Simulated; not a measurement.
Some values are withheld and marked by numbers in brackets.

**How Ca(110) screens a field**

The cell holds 6 atoms: 6 Ca. Cell: a = 5.580 Å, b = 3.946 Å, c = 27.864 Å, α = 90.0°, β = 90.0°, γ = 90.0°. Vacuum lies along c.

```xyz
6
Lattice="5.5800 0.0000 0.0000 0.0000 3.9457 0.0000 0.0000 0.0000 27.8641" Properties=species:S:1:pos:R:3
Ca    2.7900    1.9728    9.0000
Ca    0.0000    0.0000   10.9728
Ca    2.7900    1.9728   12.9457
Ca    0.0000    0.0000   14.9185
Ca    2.7900    1.9728   16.8913
Ca    0.0000    0.0000   18.8641
```

* method: plane-wave DFT, PBE, built-in PAW (and 1 further level or step)
* program: unnamed code
* settings of one run: cutoff 420 eV, 10×14×1 k-mesh, smearing width 0.1 eV, metal Ca, face 110, 6 layers
* cost: 8 runs, 24 min in all on 2 threads of Arm Neoverse N1, shared host (the runs of this entry)
* notes: The program’s warnings: xc potential rough in thin density. The atoms are held at bulk positions with the tabulated experimental lattice constant.
* work function: 2.81 eV
* image plane, upper face: [1]
* induced electrons on the upper face over ε₀E: -0.997
* equivalent conductor thickness p/(ε₀AE): 14.6 Å
* inner field over outer field: -0.00137

Fill in the bracketed values.

[1] image plane, upper face (Ca(110)): 2.37 Å. The induced charge has its centre 2.37 Å outside the outermost atoms; this is the plane from which a capacitor's gap or an image potential counts.

[Logs are printed without paths, hosts, clocks, repeated set-up lines and the standing remarks that a program may print on its own settings, such as how far it seeks lower states.]

[Hosts, paths, dates, database ids (printed as entryN), source tags and the programs' standing remarks are cut or masked in the printed files.]

[Maps of the electrostatic potential energy from the program leave out the sawtooth potential of an applied field or a dipole correction, so their vacuum need not be flat; planar profiles and work functions include it.]
